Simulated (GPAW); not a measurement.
## STM contrast on 1T-IrS2 monolayer

Wanted: filled- and empty-state images of 1T-IrS2 monolayer, with its work function.

Program: GPAW 26.7.0. Level of theory: GPAW, PAW setups; layer in a repeated cell with vacuum, relaxation of atoms and in-plane cell, in the first sound run; inputs show where later runs differ. Results are calculated unless marked as measured.

## (1) The starting structure

The cell holds 3 atoms: 2 S and 1 Ir. Cell: a = 3.352 Å, b = 3.352 Å, c = 20.628 Å, α = 90.0°, β = 90.0°, γ = 120.0°. Vacuum lies along c.

## (2) Relaxation

Forces are removed first; all later runs use this geometry.

Input file run.py:

```python
import json
import numpy as np
from ase import Atoms
from ase.filters import FrechetCellFilter
from ase.optimize import BFGS
from gpaw import GPAW, PW

slab = Atoms(
    ['S', 'Ir', 'S'],
    positions=[
        [1.67585, 0.96755, 9.00000],
        [0.00000, 0.00000, 10.31388],
        [-0.00000, 1.93511, 11.62776]],
    cell=[[3.35171, 0.0, 0.0], [-1.67585, 2.90266, 0.0], [0.0, 0.0, 20.6278]],
    pbc=[True, True, True])

slab.calc = GPAW(mode=PW(600), xc='PBE', kpts={'size': (9, 9, 1), 'gamma': True},
                 occupations={'name': 'fermi-dirac', 'width': 0.05}, nbands='160%',
                 convergence={'density': 1e-05}, maxiter=200,
                 symmetry={'tolerance': 1e-3}, txt='slab.txt')
result = {}
# The in-plane cell is free; stress needs a cell that repeats along all three vectors
path = []
opt = BFGS(FrechetCellFilter(slab, mask=[1, 1, 0, 0, 0, 1]), maxstep=0.2)
opt.attach(lambda: path.append((slab.get_potential_energy(), slab.positions.tolist(), slab.get_forces().tolist())))
result['relaxed'] = bool(opt.run(fmax=0.02, steps=45))
result['path'] = path
result['cell'] = slab.cell.tolist()
print('in-plane lattice', slab.cell.cellpar().round(4)[[0, 1, 5]])
energy = slab.get_potential_energy()
fermi = slab.calc.get_fermi_level()
v = slab.calc.get_electrostatic_potential().mean((0, 1)) - fermi
n = slab.calc.get_pseudo_density().mean((0, 1))
L = slab.cell[2, 2]
z = np.arange(len(v)) * L / len(v)
low, high = slab.positions[:, 2].min(), slab.positions[:, 2].max()
below, above = np.interp([low - 6.8, high + 6.8], z, v)
slopes = [np.interp(x, z, np.gradient(v, z)) for x in (low - 6.8, high + 6.8)]
eps = np.array([[slab.calc.get_eigenvalues(k, s) for k in range(len(slab.calc.get_ibz_k_points()))]
                for s in range(slab.calc.get_number_of_spins())]) - fermi
top, bottom = eps[eps < 0].max(), eps[eps > 0].min()
dipole = slab.get_dipole_moment()[2]
print(f'energy {energy:.4f} eV, Fermi level {fermi:.4f} eV, dipole {dipole:.5f} e A')
print(f'potential 6.8 A off the faces, from the Fermi level: lower {below:.4f} eV, upper {above:.4f} eV')
print(f'slope of the potential there: lower {slopes[0]:.5f}, upper {slopes[1]:.5f} eV/A')
print(f'nearest levels on the mesh: {top:.4f} and {bottom:.4f} eV')
print('magnetic moment', round(slab.get_magnetic_moment(), 3))
result.update(energy=energy, fermi=fermi, dipole=dipole, below=below, above=above, slopes=slopes, edges=[top, bottom],
              z=z.tolist(), v=v.tolist(), n=n.tolist(), positions=slab.positions.tolist(),
              forces=slab.get_forces(apply_constraint=False).tolist(), moments=slab.get_magnetic_moments().tolist())
json.dump(result, open('result.json', 'w'))
```

Launch:

```
$ OMP_NUM_THREADS=1 OPENBLAS_NUM_THREADS=1 python run.py
```

What it wrote:

```text
Step          Energy          fmax
BFGS:    0      -18.006280        1.660768
BFGS:    1      -18.077047        1.235868
BFGS:    2      -18.176400        0.683331
BFGS:    3      -18.196983        0.748629
BFGS:    4      -18.245614        0.663147
BFGS:    5      -18.272840        0.385310
BFGS:    6      -18.285528        0.097526
BFGS:    7      -18.286014        0.008619
in-plane lattice [  3.5625   3.5625 120.    ]
energy -18.2733 eV, Fermi level -2.7354 eV, dipole -0.00035 e A
potential 6.8 A off the faces, from the Fermi level: lower 5.8658 eV, upper 5.8673 eV
slope of the potential there: lower -0.00033, upper -0.00031 eV/A
nearest levels on the mesh: -0.0317 and 0.1061 eV
magnetic moment 0.0
```

The job ended after 4.9 min (1 thread of Arm Neoverse V1, shared host; peak memory 0.34 GiB).

Numbers from this step:

```
dipole along the normal                    : -3.45e-4 e·Å
levels nearest the Fermi level on the mesh : -0.03170, 0.1061 eV from the Fermi level
```

The electrostatic potential energy of an electron (without an applied field's), less the Fermi level, planar mean by z:

```
z (Å)  electrostatic potential energy of an electron (without an applied field's), less the Fermi level, planar mean (eV)
  0.0                                                                                                                5.87
  0.5                                                                                                                5.87
  1.0                                                                                                                5.87
  1.5                                                                                                                5.87
  2.0                                                                                                                5.87
  2.5                                                                                                                5.87
  3.0                                                                                                                5.87
  3.5                                                                                                                5.87
  4.0                                                                                                                5.87
  4.5                                                                                                                5.86
  5.0                                                                                                                5.86
  5.5                                                                                                                5.86
  6.0                                                                                                                5.86
  6.5                                                                                                                5.85
  7.0                                                                                                                5.81
  7.5                                                                                                                5.60
  8.0                                                                                                                4.61
  8.5                                                                                                              0.0359
  9.0                                                                                                               -13.0
  9.5                                                                                                               -10.1
 10.0                                                                                                               -13.4
 10.5                                                                                                               -15.6
 11.0                                                                                                               -9.16
 11.5                                                                                                               -14.7
 12.0                                                                                                               -2.55
 12.5                                                                                                                3.99
 13.0                                                                                                                5.48
 13.5                                                                                                                5.79
 14.0                                                                                                                5.85
 14.5                                                                                                                5.86
 15.0                                                                                                                5.87
 15.5                                                                                                                5.87
 16.0                                                                                                                5.87
 16.5                                                                                                                5.87
 17.0                                                                                                                5.87
 17.5                                                                                                                5.87
 18.0                                                                                                                5.87
 18.5                                                                                                                5.87
 19.0                                                                                                                5.87
 19.5                                                                                                                5.87
 20.0                                                                                                                5.87
 20.5                                                                                                                5.87
```

Pseudo valence density, planar mean against z:

z (Å), pseudo valence density, planar mean (e/Å³) and a bar:
```
      6.0       0.00 
      6.5       0.00 
      7.0       0.00 
      7.5       0.01 
      8.0       0.07 ##
      8.5       0.25 ######
      9.0       0.36 #########
      9.5       0.55 #############
     10.0       1.01 ########################
     10.5       1.25 ##############################
     11.0       0.60 ##############
     11.5       0.37 #########
     12.0       0.30 #######
     12.5       0.10 ##
     13.0       0.02 #
     13.5       0.00 
     14.0       0.00 
     14.5       0.00 
     15.0       0.00
```

The relaxation lowered the energy of the cell by 0.293 eV (energies extrapolated to zero smearing; the optimiser's log prints free energies). The largest force left on a free atom is 0.0029 eV/Å.

## (3) The slab's potential

The work function is the vacuum plateau of the electrostatic potential less the Fermi level; a dipole layer lets the two faces have plateaus of their own.

This step: GPAW, PAW setups; slab in vacuum (GPAW 26.7.0).

The cell differs from the one that the last finished run ended in (c 20.628 → 20.388 Å).

Input file run.py:

```python
import json
import numpy as np
from ase import Atoms
from ase.dft.stm import STM
from gpaw import GPAW, PW

slab = Atoms(
    ['S', 'Ir', 'S'],
    positions=[
        [1.78125, 1.02840, 9.00000],
        [0.00000, 0.00000, 10.19387],
        [-0.00000, 2.05681, 11.38774]],
    cell=[[3.56251, -0.0, 0.0], [-1.78125, 3.08522, 0.0], [0.0, 0.0, 20.3877]],
    pbc=[True, True, False])

slab.calc = GPAW(mode=PW(400), xc='PBE', kpts={'size': (9, 9, 1), 'gamma': True},
                 occupations={'name': 'fermi-dirac', 'width': 0.05}, nbands='160%',
                 convergence={'density': 1e-05}, maxiter=200,
                 poissonsolver={'dipolelayer': 'xy'},
                 symmetry={'tolerance': 1e-3}, txt='slab.txt')
result = {}
energy = slab.get_potential_energy()
fermi = slab.calc.get_fermi_level()
v = slab.calc.get_electrostatic_potential().mean((0, 1)) - fermi
n = slab.calc.get_pseudo_density().mean((0, 1))
L = slab.cell[2, 2]
z = np.arange(len(v)) * L / len(v)
low, high = slab.positions[:, 2].min(), slab.positions[:, 2].max()
below, above = np.interp([low - 6.8, high + 6.8], z, v)
slopes = [np.interp(x, z, np.gradient(v, z)) for x in (low - 6.8, high + 6.8)]
eps = np.array([[slab.calc.get_eigenvalues(k, s) for k in range(len(slab.calc.get_ibz_k_points()))]
                for s in range(slab.calc.get_number_of_spins())]) - fermi
top, bottom = eps[eps < 0].max(), eps[eps > 0].min()
dipole = slab.get_dipole_moment()[2]
print(f'energy {energy:.4f} eV, Fermi level {fermi:.4f} eV, dipole {dipole:.5f} e A')
print(f'potential 6.8 A off the faces, from the Fermi level: lower {below:.4f} eV, upper {above:.4f} eV')
print(f'slope of the potential there: lower {slopes[0]:.5f}, upper {slopes[1]:.5f} eV/A')
print(f'nearest levels on the mesh: {top:.4f} and {bottom:.4f} eV')
print('magnetic moment', round(slab.get_magnetic_moment(), 3))
result.update(energy=energy, fermi=fermi, dipole=dipole, below=below, above=above, slopes=slopes, edges=[top, bottom],
              z=z.tolist(), v=v.tolist(), n=n.tolist(), positions=slab.positions.tolist(),
              forces=slab.get_forces(apply_constraint=False).tolist(), moments=slab.get_magnetic_moments().tolist())

# Images need the states of the whole zone, up to time reversal
slab.calc = slab.calc.fixed_density(symmetry={'point_group': False}, txt='states.txt', nbands='220%',
                                    convergence={'bands': 'CBM+0.8'})
stm = STM(slab)
result['stm'] = []
for bias in [-0.5, 0.5]:
    height = high + 3.0
    current = stm.get_averaged_current(bias, height)
    x, y, h = stm.scan(bias, current)
    i, f = divmod(height / L * stm.ldos.shape[2], 1)
    I = abs((1 - f) * stm.ldos[:, :, int(i)] + f * stm.ldos[:, :, int(i) + 1])
    print(f'bias {bias} V: mean current at 3.0 A {current:.4e}, corrugation {np.ptp(h):.4f} A')
    result['stm'].append(dict(bias=bias, current=current, h=(h - high).tolist(), I=I.tolist()))
json.dump(result, open('result.json', 'w'))
```

What it wrote:

```text
energy -18.2071 eV, Fermi level -2.6999 eV, dipole 0.00045 e A
potential 6.8 A off the faces, from the Fermi level: lower 5.8716 eV, upper 5.8650 eV
slope of the potential there: lower -0.00004, upper 0.00004 eV/A
nearest levels on the mesh: -0.0317 and 0.1061 eV
magnetic moment 0.0
bias -0.5 V: mean current at 3.0 A 2.8066e-05, corrugation 0.5772 A
bias 0.5 V: mean current at 3.0 A 3.3578e-05, corrugation 0.3596 A
```

Elapsed: 1.8 min, on 1 thread; peak memory 0.34 GiB.

Numbers from this step:

| Quantity | Value |
| --- | --- |
| dipole along the normal | 4.52e-4 e·Å |
| levels nearest the Fermi level on the mesh | -0.03166, 0.1061 eV from the Fermi level |
| upper work function | 5.865 eV |
| lower work function | 5.872 eV |
| corrugation -0.5 | 0.5772 Å |
| corrugation 0.5 | 0.3596 Å |

Table of electrostatic potential energy of an electron (without an applied field's), less the Fermi level, planar mean by z:

z (Å), electrostatic potential energy of an electron (without an applied field's), less the Fermi level, planar mean (eV) and a bar from the least value:
```
        0        5.9 ##############################
        1        5.9 ##############################
        2        5.9 ##############################
        3        5.9 ##############################
        4        5.9 ##############################
        5        5.9 ##############################
        6        5.9 ##############################
        7        5.8 ##############################
        8        4.0 ###########################
        9      -14.6 #
       10      -15.4 
       11      -10.0 ########
       12       -0.1 ######################
       13        5.6 ##############################
       14        5.9 ##############################
       15        5.9 ##############################
       16        5.9 ##############################
       17        5.9 ##############################
       18        5.9 ##############################
       19        5.9 ##############################
       20        5.9 ##############################
```

Pseudo valence density, planar mean against z:

```
z (Å)  pseudo valence density, planar mean (e/Å³)
  5.5                                      4.5e-5
  6.0                                      2.1e-4
  6.5                                      9.4e-4
  7.0                                     0.00427
  7.5                                      0.0218
  8.0                                      0.0999
  8.5                                       0.298
  9.0                                       0.382
  9.5                                       0.600
 10.0                                        1.22
 10.5                                        1.03
 11.0                                       0.557
 11.5                                       0.352
 12.0                                       0.248
 12.5                                      0.0710
 13.0                                      0.0150
 13.5                                     0.00315
 14.0                                      6.5e-4
 14.5                                      1.5e-4
 15.0                                      3.4e-5
```

Tip height over the top atom over a1 and a2. Sample bias -0.5 V, constant current at the mean current 3.0 Å over the top atom.

Ten even steps from '0' (2.65 Å) to '9' (3.23 Å):
```
012456677776654210
124567888887654211
245678899887654211
356789999987653222
567899999987653223
568899999886543334
678999999876543345
678999998765433345
678899887654333345
678888876553323355
667777665433223345
566666554332223345
555555443322223344
344433333333333333
222222333333333322
111122344454443221
001123455555543211
001235566666553210
```
Columns: a1 from 0 to 0.944; rows upwards: a2 from 0 to 0.944.

Local density of states summed over the bias window over a1 and a2. Sample bias -0.5 V, constant height 3.0 Å over the top atom.

Values in units of 1e-5 arbitrary, 12 rows by 16 columns, each cell a mean:
```
1.5 1.7 2.0 2.5 3.0 3.4 3.8 3.9 3.9 3.7 3.3 2.8 2.3 1.9 1.6 1.5
1.8 2.1 2.6 3.2 3.8 4.3 4.6 4.7 4.4 4.0 3.5 2.9 2.3 1.9 1.6 1.6
2.3 2.8 3.5 4.2 4.7 5.2 5.3 5.2 4.8 4.1 3.5 2.8 2.3 1.9 1.8 1.9
2.7 3.3 4.0 4.7 5.2 5.5 5.5 5.2 4.6 3.9 3.2 2.6 2.2 1.9 1.9 2.2
3.1 3.8 4.5 5.0 5.3 5.4 5.2 4.7 4.0 3.3 2.8 2.3 2.0 2.0 2.1 2.5
3.3 3.9 4.4 4.8 4.9 4.8 4.5 4.0 3.4 2.8 2.4 2.0 1.9 2.0 2.3 2.7
3.2 3.6 3.9 4.1 4.1 3.8 3.5 3.1 2.6 2.2 2.0 1.8 1.9 2.0 2.3 2.7
2.9 3.1 3.3 3.3 3.2 3.0 2.7 2.4 2.1 1.9 1.8 1.8 1.8 2.0 2.3 2.5
2.3 2.4 2.4 2.4 2.4 2.2 2.1 2.0 1.9 1.8 1.8 1.8 1.9 2.0 2.1 2.2
1.9 1.9 1.9 1.9 1.9 1.9 2.0 2.0 2.0 2.0 2.0 2.0 2.0 1.9 1.9 1.9
1.5 1.5 1.6 1.7 1.8 2.0 2.2 2.4 2.5 2.5 2.4 2.3 2.1 1.9 1.7 1.6
1.4 1.5 1.6 1.9 2.2 2.5 2.8 3.0 3.1 3.0 2.8 2.6 2.2 1.9 1.6 1.5
```
Columns: a1 from 0 to 0.944; rows upwards: a2 from 0 to 0.944.

[end of part 1 of 2]

[Logs are printed without paths, hosts, clocks, repeated set-up lines and the standing remarks that a program may print on its own settings, such as how far it seeks lower states.]

[Hosts, paths, dates, database ids (printed as entryN), source tags and the programs' standing remarks are cut or masked in the printed files.]
